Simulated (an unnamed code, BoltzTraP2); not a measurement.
**Rb3TeBr (invented, antiperovskite type): band edges, effective masses and transport**

Aim: where do the bands of Rb3TeBr (invented, antiperovskite type) have their extrema, how heavy are electrons and holes, and what Seebeck coefficient follows?

Program: the unnamed code. Level of theory: DFT PBE, scalar-relativistic, plane waves, PAW. Results are calculated unless marked as measured.

**1. The starting structure**

Symmetry: Pm-3m, No. 221, cubic system. Conventional cell: a = 7.460 Å, b = 7.460 Å, c = 7.460 Å, α = 90.00°, β = 90.00°, γ = 90.00°. Te has 6 Rb at 3.73 Å nearest. Nearest to Rb lie 2 Te at 3.73 Å. Farther neighbours and most contacts between anions are not listed.

**2. A first look on a coarse mesh**

A cheap first run: it tells metal from semiconductor and sets the mesh and the occupations of what follows.

Input file input.yaml:

```yaml
crystal:
  lattice:
    - [7.46, 0.0, 0.0]
    - [0.0, 7.46, 0.0]
    - [0.0, 0.0, 7.46]
  atoms:
    - { symbol: Br, position: [0.0, 0.0, 0.0] }
    - { symbol: Te, position: [0.5, 0.5, 0.5] }
    - { symbol: Rb, position: [0.5, 0.5, 0.0] }
    - { symbol: Rb, position: [0.5, 0.0, 0.5] }
    - { symbol: Rb, position: [0.0, 0.5, 0.5] }
kpoints:
  mp_grid: { grid: [4, 4, 4] }
hamiltonian:
  xc: pbe
scf:
  occupations: { method: gaussian, width: 0.1 }
output:
  forces: true
  stress: true
  eigenvalues: true
```

On the command line:

```bash
$ dft run input.yaml --threads 4 --pin off --max-ram 9216MiB --backend cpu --events-out ev --progress --plain --runs-dir out
```

Numbers of over 12 decimals in the logs are rounded to 6 here.

The log of the run:

```text
Engine: dft, x86_64-unknown-linux-gnu
Pseudopotentials: kind: paw
Pseudopotential: Br, paw, valence charge 7, recommended cutoff 420 eV (normal), Br.paw
Pseudopotential: Te, paw, valence charge 16, recommended cutoff 420 eV (normal), Te.paw
Pseudopotential: Rb, paw, valence charge 9, recommended cutoff 420 eV (normal), Rb.paw
Functional definition: PBE
  parameter kappa = 0.804
  parameter beta = 0.066725
  exchange = pbe_x(kappa = kappa, mu = beta*pi^2/3)
  correlation = pbe_c(beta = beta)
Crystal: 5 atoms, lattice volume = 415.161 Å³
Basis set: ecut = 420 eV, 8217 PW (Γ), exchange–correlation on 100×100×100 points (8 copies of the dense FFT grid, shifted against one another)
Bands: 30, of which v1, the nominal top of the filled ones, is band 25 counted from 1 (24 counted from 0)
Symmetry: 48 space group operations
Space group: Pm-3m (ITA 221), of the structure as read, at distance tolerance 7.5e-5 Å
k-points: 10 of 64
Non-local potential: Br, projectors of the file, l = 0: 2, l = 1: 2, l = 2: 2
Non-local potential: Te, projectors of the file, l = 0: 2, l = 1: 2, l = 2: 2, l = 3: 2
Non-local potential: Rb, projectors of the file, l = 0: 3, l = 1: 2, l = 2: 2
PAW form: soft (Blöchl's): semilocal exchange-correlation on the pseudo side does not see the compensation charge
PAW one-centre angular grid: Br, 110 points (default); XC on 64 Gauss nodes
PAW one-centre angular grid: Te, 590 points (default); XC on 64 Gauss nodes
PAW one-centre angular grid: Rb, 110 points (default); XC on 64 Gauss nodes
Initial density: superposition of atomic densities (neutral atoms: chi_scale 0, normalization atom), corrected by the library's trained network
Initial wavefunctions: pseudopotential atomic-orbital guess
Functional: x = pbe(κ = 0.804, μ = 0.219515), c = pbe(β = 0.066725)
SCF iter   1: F=—  HF=-19570.219260 eV  |F-HF|=—  |Δ(HF+E_count)|=         —  Δρ=1.31e-3  dr2=3.89e-2  ethr=1.77e-3  ⟨swp⟩=9.4  Hψ=1403  notcnv=0
preconditioner: auto → Resta (q_TF=auto, 1.917 Å⁻¹)  ε∞=1.9  [insulator: Δε(μ)=1.722 eV  Ē_g=10.982 eV  σ=0.100 eV  W_gap=1.00  n_scr=56 (ndim 8)  ℏωp=10.6 eV  f_vac=0.386  D(μ)=0.00/eV (n_scr^D=0)  ε∞_Penn≈1.9]
SCF iter   2: F=—  HF=-19570.210769 eV  |F-HF|=—  |Δ(HF+E_count)|=   8.49e-3  Δρ=5.11e-4  dr2=4.39e-3  ethr=7.77e-5  ⟨swp⟩=2.2  Hψ=456  notcnv=0  defer=4
SCF iter   3: F=—  HF=-19570.211185 eV  |F-HF|=—  |Δ(HF+E_count)|=   4.17e-4  Δρ=2.58e-4  dr2=1.09e-3  ethr=8.77e-6  ⟨swp⟩=2.8  Hψ=547  notcnv=0  defer=6
SCF iter   4: F=—  HF=-19570.211636 eV  |F-HF|=—  |Δ(HF+E_count)|=   4.50e-4  Δρ=7.91e-5  dr2=6.90e-5  ethr=2.19e-6  ⟨swp⟩=2.0  Hψ=354  notcnv=0  defer=6
SCF iter   5: F=—  HF=-19570.211321 eV  |F-HF|=—  |Δ(HF+E_count)|=   3.14e-4  Δρ=1.98e-5  dr2=2.38e-6  ethr=1.38e-7  ⟨swp⟩=2.0  Hψ=543  notcnv=0  defer=7
SCF iter   6: F=-19570.211329 eV  HF=-19570.211329 eV  |F-HF|=1.42e-7  |Δ(HF+E_count)|=   7.76e-6  Δρ=4.27e-6  dr2=6.94e-8  ethr=2.00e-10  ⟨swp⟩=12.2  Hψ=1968  notcnv=0
SCF 1 converged in 6 iterations: F = -19570.211329 eV  dr2 = 6.94e-8
  greatest PAW one-centre occupation: 0.998 electrons in one spin orbital (limit 2), on the Te atom at site 1 (counted from 0), in its partial waves of l = 2
SCF converged after 6 iterations
Free energy (F): -19570.211329 eV
Harris-Foulkes:  -19570.211329 eV  (|F-HF|=1.42e-7)
Internal energy: -19570.211329 eV  (E = F + TS)
E sigma→0 (E₀):  -19570.211329 eV
Fermi energy:    0.823589 eV
--- Per-component energies (eV) ---
  E_band       = -758.351026
  E_kinetic    = 887.065138
  E_local      = -5103.289012  (includes V_loc(G=0)·N_el)
  E_nonlocal   = 278.786995
  E_hartree    = 2149.492956
  E_xc         = -779.059618
  E_vxc        = -616.320675  (∫ρ·V_xc dr)
  E_paw        = -14763.486755  (= ΣΔE_a)
  E_vpaw       = -503.576819  (= ΣTr[D̂ρ^β])
  E_aug_tail   = -0.000185  (compensation charges beyond the density's cutoff)
  E_ewald      = -2239.720849
  E_smearing   = -0.000000  (= −TS)
  E_closure    = 0.000000  (closes the sum)
  Σ components = -19570.211329   (vs F -19570.211329, Δ=0.00e0)
--- Forces (eV/Å), atoms counted from 1 ---
  atom   1  Br    -0.00000000    -0.00000000    -0.00000000
  atom   2  Te     0.00000000    -0.00000000     0.00000000
  atom   3  Rb    -0.00000000    -0.00000000     0.00000000
  atom   4  Rb    -0.00000000     0.00000000    -0.00000000
  atom   5  Rb     0.00000000     0.00000000     0.00000000
  max |Σ_I F_I| component: 1.15e-29 eV/Å
--- Stress (GPa, compression-positive) ---
       -1.022557      -0.000000       0.000000
       -0.000000      -1.022557       0.000000
        0.000000       0.000000      -1.022557
  P = ⅓ Tr σ = -1.0226 GPa (-10.226 kbar)
--- Band table (eV; the first three rows and the last of 10) ---
  k-point 0: bands = [... 21 lower, -0.7549, 0.0398, 0.0398, 0.0398, 1.5991, 3.4174, 3.4174, 4.1112, ... 1 higher]
  k-point 1: bands = [... 21 lower, -0.7530, -0.2134, 0.0213, 0.0213, 1.9195, 3.3337, 3.6394, 4.1787, ... 1 higher]
  k-point 2: bands = [... 21 lower, -0.7509, -0.4240, 0.0030, 0.0030, 2.4893, 2.7912, 4.2437, 4.2446, ... 1 higher]
  k-point 9: bands = [... 21 lower, -0.7763, -0.4558, -0.4558, -0.4558, 3.8131, 3.8131, 3.8131, 3.9159, ... 1 higher]
```

Elapsed: 1.7 s, on 4 threads of Intel Xeon Platinum 8488C (Sapphire Rapids), shared host; peak memory 0.78 GiB; 5.6 s of CPU time.

The column dr2 measures how far the density is from self-consistency, as an energy; F and HF (Harris–Foulkes) agree once it is small.

This step gave:

* free energy: -19570.2113 eV
* pressure: -1.023 GPa
* energy per atom: -3914.0423 eV
* volume per atom: 83.03 Å³
* VBM k: 0, 0, 0
* CBM k: 0, 0, 0
* gap on the ground-state mesh: 1.559 eV
* direct gap on the ground-state mesh: 1.559 eV

The cell starts stretched (-1.0 GPa), and the mesh shows a gap of 1.56 eV.

**3. Relaxation**

Band edges move by tens of meV for each per cent of volume, so cell and ions are relaxed before anything is read from the bands.

input.yaml, the sections that differ from step 2:

```yaml
scf:
  occupations: { method: gaussian, width: 0.02 }
output:
  forces: true
  stress: true
  eigenvalues: true
  write_density: true
  write_potential: true
  elf: true
  volumetric_format: npy
relax:
  adjacent_minimum: "off"
  f_tol: 0.005
  max_steps: 80
  cell: { stress_tol: 0.05 }
# crystal, kpoints, hamiltonian: as in step 2
```

The log of the run:

```text
[...]
Crystal: 5 atoms, lattice volume = 415.161 Å³
Basis set: ecut = 420 eV, 8217 PW (Γ), exchange–correlation on 100×100×100 points (8 copies of the dense FFT grid, shifted against one another)
Bands: 30, of which v1, the nominal top of the filled ones, is band 25 counted from 1 (24 counted from 0)
Symmetry: 48 space group operations
[...]
k-points: 10 of 64
[...]
SCF iter   1: F=—  HF=-19570.219257 eV  |F-HF|=—  |Δ(HF+E_count)|=         —  Δρ=1.31e-3  dr2=3.89e-2  ethr=1.77e-3  ⟨swp⟩=10.1  Hψ=1455  notcnv=0
[...]
SCF iter   6: F=-19570.211329 eV  HF=-19570.211329 eV  |F-HF|=1.42e-7  |Δ(HF+E_count)|=   7.76e-6  Δρ=4.27e-6  dr2=6.73e-8  ethr=2.00e-10  ⟨swp⟩=16.6  Hψ=2881  notcnv=0
SCF 1 converged in 6 iterations: F = -19570.211329 eV  dr2 = 6.73e-8
[...]
relax step   1: F+E_penalty+E_count = -19570.21132916 eV  Δ(F+E_penalty+E_count) = +0.000e0 eV  max|allowed force component| = 1.628e-29 eV/Å  Δτ_max = 0.0000 Å  P = -1.023 GPa  Ω = 415.161 Å³  (6 SCF iters, dr2 threshold 1.00e-7 eV, accepted)
Crystal: 5 atoms, lattice volume = 400.925 Å³
Basis set: ecut = 420 eV, 7809 PW (Γ), exchange–correlation on 100×100×100 points (8 copies of the dense FFT grid, shifted against one another)
[...]
iter 1 solved again at ethr=1.35e-5 eV; its pass at ethr=3.10e-3 eV (dr2=6.77e-3 eV) is discarded
[...]
SCF iter   5: F=-19570.298729 eV  HF=-19570.298729 eV  |F-HF|=2.73e-7  |Δ(HF+E_count)|=   7.55e-6  Δρ=6.63e-6  dr2=3.58e-7  ethr=1.00e-9  ⟨swp⟩=12.3  Hψ=2864  notcnv=0
SCF 2 converged in 5 iterations: F = -19570.298729 eV  dr2 = 3.58e-7
relax step   2: F+E_penalty+E_count = -19570.29872923 eV  Δ(F+E_penalty+E_count) = -8.740e-2 eV  max|allowed force component| = 8.829e-30 eV/Å  Δτ_max = 0.0000 Å  P = -0.936 GPa  Ω = 400.925 Å³  energy of the carried Pulay correction = +2.225e-4 eV  (5 SCF iters, dr2 threshold 5.00e-7 eV, accepted)
Crystal: 5 atoms, lattice volume = 344.481 Å³
Basis set: ecut = 420 eV, 6763 PW (Γ), exchange–correlation on 100×100×100 points (8 copies of the dense FFT grid, shifted against one another)
[...]
SCF iter   7: F=-19570.531937 eV  HF=-19570.531937 eV  |F-HF|=2.17e-7  |Δ(HF+E_count)|=   1.29e-6  Δρ=2.96e-6  dr2=4.51e-8  ethr=1.00e-9  ⟨swp⟩=17.4  Hψ=2876  notcnv=0
SCF 3 converged in 7 iterations: F = -19570.531937 eV  dr2 = 4.51e-8
relax step   3: F+E_penalty+E_count = -19570.53193685 eV  Δ(F+E_penalty+E_count) = -2.332e-1 eV  max|allowed force component| = 4.675e-29 eV/Å  Δτ_max = 0.0000 Å  P = -0.280 GPa  Ω = 344.481 Å³  energy of the carried Pulay correction = +1.187e-3 eV  (7 SCF iters, dr2 threshold 5.00e-7 eV, accepted)
[...]
relax step   4: F+E_penalty+E_count = -19570.54268037 eV  Δ(F+E_penalty+E_count) = -1.074e-2 eV  max|allowed force component| = 4.339e-29 eV/Å  Δτ_max = 0.0000 Å  P = +0.133 GPa  Ω = 324.952 Å³  energy of the carried Pulay correction = +1.555e-3 eV  (6 SCF iters, dr2 threshold 1.97e-7 eV, accepted)
[...]
relax step   5: F+E_penalty+E_count = -19570.54483098 eV  Δ(F+E_penalty+E_count) = -2.151e-3 eV  max|allowed force component| = 5.726e-30 eV/Å  Δτ_max = 0.0000 Å  P = -0.009 GPa  Ω = 330.975 Å³  energy of the carried Pulay correction = +1.440e-3 eV  (6 SCF iters, dr2 threshold 4.39e-8 eV, accepted)
Basis set: ecut = 420 eV, 6451 PW (Γ), exchange–correlation on 96×96×96 points (8 copies of the dense FFT grid, shifted against one another)
[...]
SCF iter   5: F=-19570.543572 eV  HF=-19570.543572 eV  |F-HF|=8.73e-11  |Δ(HF+E_count)|=   1.02e-9  Δρ=1.07e-7  dr2=4.35e-11  ethr=1.00e-12  ⟨swp⟩=9.6  Hψ=1922  notcnv=0
SCF 6 converged in 5 iterations: F = -19570.543572 eV  dr2 = 4.35e-11
relax step   6: F+E_penalty+E_count = -19570.54357235 eV  Δ(F+E_penalty+E_count) = +1.259e-3 eV  max|allowed force component| = 4.135e-30 eV/Å  Δτ_max = 0.0000 Å  P = -0.011 GPa  Ω = 330.975 Å³  stress off target by 1.11e-2 GPa  SCF on the basis re-selected at this cell (its energy is not comparable with the rows above)  (5 SCF iters)
basis re-selected at this cell: Δ(F+E_penalty+E_count) = +1.259e-3 eV, ΔP = -0.002 GPa vs the last step (what re-selecting the basis moved, of the pressure what is left beyond the Pulay correction that the steps carried, after the strain that the cell walked since its last selection, with what the two solves' SCF thresholds leave and, on support functions, any second-order correction that the steps lacked; it is no measure of the basis error at this ecutwfc). The dense FFT grid was sized anew with the basis: this SCF ran on 48×48×48 points, the steps before it on 50×50×50, so part of this shift can come from that change (see relax.cell in the input reference). [rest of the remark cut]
SCF converged after 5 iterations
Free energy (F): -19570.543572 eV
[...]
Internal energy: -19570.543572 eV  (E = F + TS)
E sigma→0 (E₀):  -19570.543572 eV
Fermi energy:    1.864420 eV
[...]
--- Stress (GPa, compression-positive) ---
       -0.011102       0.000000      -0.000000
        0.000000      -0.011102      -0.000000
       -0.000000      -0.000000      -0.011102
  P = ⅓ Tr σ = -0.0111 GPa (-0.111 kbar)
--- Band table (eV; the first three rows and the last of 10) ---
  k-point 0: bands = [... 21 lower, -0.1153, 1.0764, 1.0764, 1.0764, 2.6521, 4.5587, 4.5587, 5.0771, ... 1 higher]
  k-point 1: bands = [... 21 lower, -0.1149, 0.6801, 1.0406, 1.0406, 3.0490, 4.5643, 4.8229, 5.1708, ... 1 higher]
  k-point 2: bands = [... 21 lower, -0.1144, 0.3551, 1.0061, 1.0061, 3.8421, 3.9203, 5.2903, 5.3690, ... 1 higher]
  k-point 9: bands = [... 21 lower, -0.1503, 0.2782, 0.2782, 0.2782, 4.9727, 5.1636, 5.1636, 5.1636, ... 1 higher]
--- Relaxed structure (5 steps of the walk, 5 accepted, 1 SCFs on fresh bases) ---
  F+E_penalty+E_count = -19570.54357235 eV   max|allowed force component| = 4.135e-30 eV/Å   (the final SCF, on the basis selected at the relaxed cell)
  cell:  # Å, volume = 330.9753 Å³
    - [6.917224, 0, 0]
    - [0, 6.917224, 0]
    - [0, 0, 6.917224]
  atoms:
    - { symbol: Br, position: [0, 0, 0] }
    - { symbol: Te, position: [0.5, 0.5, 0.5] }
    - { symbol: Rb, position: [0.5, 0.5, 0] }
    - { symbol: Rb, position: [0.5, 0, 0.5] }
    - { symbol: Rb, position: [0, 0.5, 0.5] }
```

Run time: 10 s. Hardware: 4 threads; peak memory 0.82 GiB; 38 s of CPU time.

Step by step:

```tsv
step	energy less that of the first step (eV)	largest force component (eV/Å)	pressure (GPa)	volume (Å³)
1	0.0000	0.0000	-1.02	415.16
2	-0.0874	0.0000	-0.94	400.92
3	-0.3206	0.0000	-0.28	344.48
4	-0.3314	0.0000	0.13	324.95
5	-0.3335	0.0000	-0.01	330.98
6*	-0.3322	0.0000	-0.01	330.98
```

Relaxation steps marked * repeat the geometry before them on a plane-wave basis chosen anew for their cell, so energy and pressure can jump there.

The run keeps the 48 symmetry operations that it works with, so distortions that break them were not tested.

```tsv
conventional cell, symmetrised	before	after	change
a (Å)	7.460	6.917	-7.3 %
b (Å)	7.460	6.917	-7.3 %
c (Å)	7.460	6.917	-7.3 %
volume (Å³/atom)	83.03	66.20	-20.3 %
```

The relaxed structure:

```
Br Te Rb
1.0
     6.91722    0.00000    0.00000
     0.00000    6.91722    0.00000
     0.00000    0.00000    6.91722
Br Te Rb
1 1 3
Direct
  0.00000 0.00000 0.00000
  0.50000 0.50000 0.50000
  0.50000 0.50000 0.00000
  0.50000 0.00000 0.50000
  0.00000 0.50000 0.50000
```

Numbers from this step:

- free energy: -19570.5436 eV
- pressure: -0.01110 GPa
- energy per atom: -3914.1087 eV
- volume per atom: 66.20 Å³
- gap on the ground-state mesh: 1.576 eV
- direct gap on the ground-state mesh: 1.576 eV

Valence density in the ac plane at fractional y = 0.500, with atoms of Te and Rb within 0.2 Å of it. It is the smooth field of the valence electrons, not physical close to the nuclei.

Ten steps, logarithmic in the rise over the least value, from '_' (0 e/Å³) to '@' (14 e/Å³), each cell a mean:
```
____________::==++++++++--..__________
____________..--==++++==::____________
______________..::----::..____________
________________........______________
________________........______________
....__________....::::....__________..
----..______..::------::::..____..::--
++++--..__..::--++****==::......::==++
++++==::....::==%%@@@@**--::....--++++
++++==::....::==%%@@@@**--::....--++++
++++==::....::==**%%%%++--......::==++
====::..__....::======--::..____..--==
::....______....::::::::..________..::
______________..........______________
________________......________________
______________..::::::..______________
____________..::======--..____________
____________..==++++++++--..__________
____________::==++++++++--..__________
```
Columns run along a (6.9 Å), rows up along c (6.9 Å). Atoms in or near the plane, at fractional coordinates: Te at (0.50, 0.50), Rb at (0.50, 0.00), Rb at (0.00, 0.50).

ELF in the ac plane at fractional y = 0.500, with atoms of Te and Rb within 0.2 Å of it. It is the smooth field of the valence electrons, not physical close to the nuclei.

Ten even steps from '0' (0.00) to '9' (0.87), each cell a mean:
```
0000028984699510000
0000015999997300000
0000001478763000000
0000000012210000000
1000123333333320001
6410157877787630035
9951158876678730379
9983158643357831699
3894157520036732796
1795157510036732894
7994158631247731798
9972158765568830499
8730158887788730158
3200145555555520012
0000011111111110000
0000000245431000000
0000003799985100000
0000027997899400000
0000038971399610000
```
Columns run along a (6.9 Å), rows up along c (6.9 Å). Atoms in or near the plane, at fractional coordinates: Te at (0.50, 0.50), Rb at (0.50, 0.00), Rb at (0.00, 0.50).

Electrostatic potential energy in the ac plane at fractional y = 0.500, with atoms of Te and Rb within 0.2 Å of it. With pseudopotentials it is smooth inside the atoms' cores, unlike the true potential.

Ten even steps from '_' (-90 eV) to '@' (5 eV), each cell a mean:
```
@@@@@@@@@@@@@@##::____==%%@@@@@@@@@@@@
@@@@@@@@@@@@@@%%**====##@@@@@@@@@@@@@@
@@@@@@@@@@@@@@@@%%%%%%@@@@@@@@@@@@@@@@
@@@@@@@@@@@@@@@@@@@@@@@@@@@@@@@@@@@@@@
@@@@@@@@@@@@@@@@@@@@@@@@@@@@@@@@@@@@@@
@@@@@@@@@@@@@@@@@@@@@@@@@@@@@@@@@@@@@@
%%%%@@@@@@@@@@@@%%%%%%@@@@@@@@@@@@@@%%
--**%%@@@@@@@@%%%%@@%%##@@@@@@@@@@##==
__..##@@@@@@@@##@@@@@@%%%%@@@@@@%%==__
__..**@@@@@@@@%%@@@@@@@@%%@@@@@@%%==__
__--##@@@@@@@@%%%%@@@@%%%%@@@@@@%%**::
**##@@@@@@@@@@@@%%%%##%%@@@@@@@@@@%%##
@@@@@@@@@@@@@@@@@@@@@@@@@@@@@@@@@@@@@@
@@@@@@@@@@@@@@@@@@@@@@@@@@@@@@@@@@@@@@
@@@@@@@@@@@@@@@@@@@@@@@@@@@@@@@@@@@@@@
@@@@@@@@@@@@@@@@@@@@@@@@@@@@@@@@@@@@@@
@@@@@@@@@@@@@@@@##**##%%@@@@@@@@@@@@@@
@@@@@@@@@@@@@@##--....**%%@@@@@@@@@@@@
@@@@@@@@@@@@@@**______--%%@@@@@@@@@@@@
```
Columns run along a (6.9 Å; values clipped at the 3rd and 97th percentile), rows up along c (6.9 Å). Atoms in or near the plane, at fractional coordinates: Te at (0.50, 0.50), Rb at (0.50, 0.00), Rb at (0.00, 0.50).

**4. Relaxation**

This relaxation starts from the cell in which the run before ended, with a plane-wave basis chosen for that cell.

input.yaml, as its differences from that of step 3:

```diff
@@ -2,5 +2,5 @@
   lattice:
-    - [7.46, 0.0, 0.0]
-    - [0.0, 7.46, 0.0]
-    - [0.0, 0.0, 7.46]
+    - [6.9172244637, 0.0, 0.0]
+    - [0.0, 6.9172244637, 0.0]
+    - [0.0, 0.0, 6.9172244637]
   atoms:
```

The log of the run:

```text
[...]
Crystal: 5 atoms, lattice volume = 330.975 Å³
Basis set: ecut = 420 eV, 6451 PW (Γ), exchange–correlation on 96×96×96 points (8 copies of the dense FFT grid, shifted against one another)
Bands: 30, of which v1, the nominal top of the filled ones, is band 25 counted from 1 (24 counted from 0)
Symmetry: 48 space group operations
[...]
k-points: 10 of 64
[...]
cell:  # Å, volume = 330.9753 Å³
    - [6.9172244637, 0.0, 0.0]
    - [0.0, 6.9172244637, 0.0]
    - [0.0, 0.0, 6.9172244637]
  atoms:
    - { symbol: Br, position: [0.0, 0.0, 0.0] }
    - { symbol: Te, position: [0.500000, 0.500000, 0.500000] }
    - { symbol: Rb, position: [0.500000, 0.500000, 0.0] }
    - { symbol: Rb, position: [0.500000, 0.0, 0.500000] }
    - { symbol: Rb, position: [0.0, 0.500000, 0.500000] }
[key lines of the parts left out:]
SCF converged after 6 iterations
Free energy (F): -19570.543572 eV
Fermi energy:    1.864420 eV
P = ⅓ Tr σ = -0.0111 GPa (-0.111 kbar)
```

The job ended after 2.6 s (4 threads; peak memory 0.69 GiB; 9.2 s of CPU time).

Little changed from the start: no atom moved by 0.005 Å and no cell edge by 0.1 %.

[end of part 1 of 3]

[Launcher and loader lines and one remark on files are left out of these logs.]

[Logs are printed without paths, hosts, clocks, repeated set-up lines and the standing remarks that a program may print on its own settings, such as how far it seeks lower states.]

[Hosts, paths, dates, database ids (printed as entryN), source tags and the programs' standing remarks are cut or masked in the printed files.]
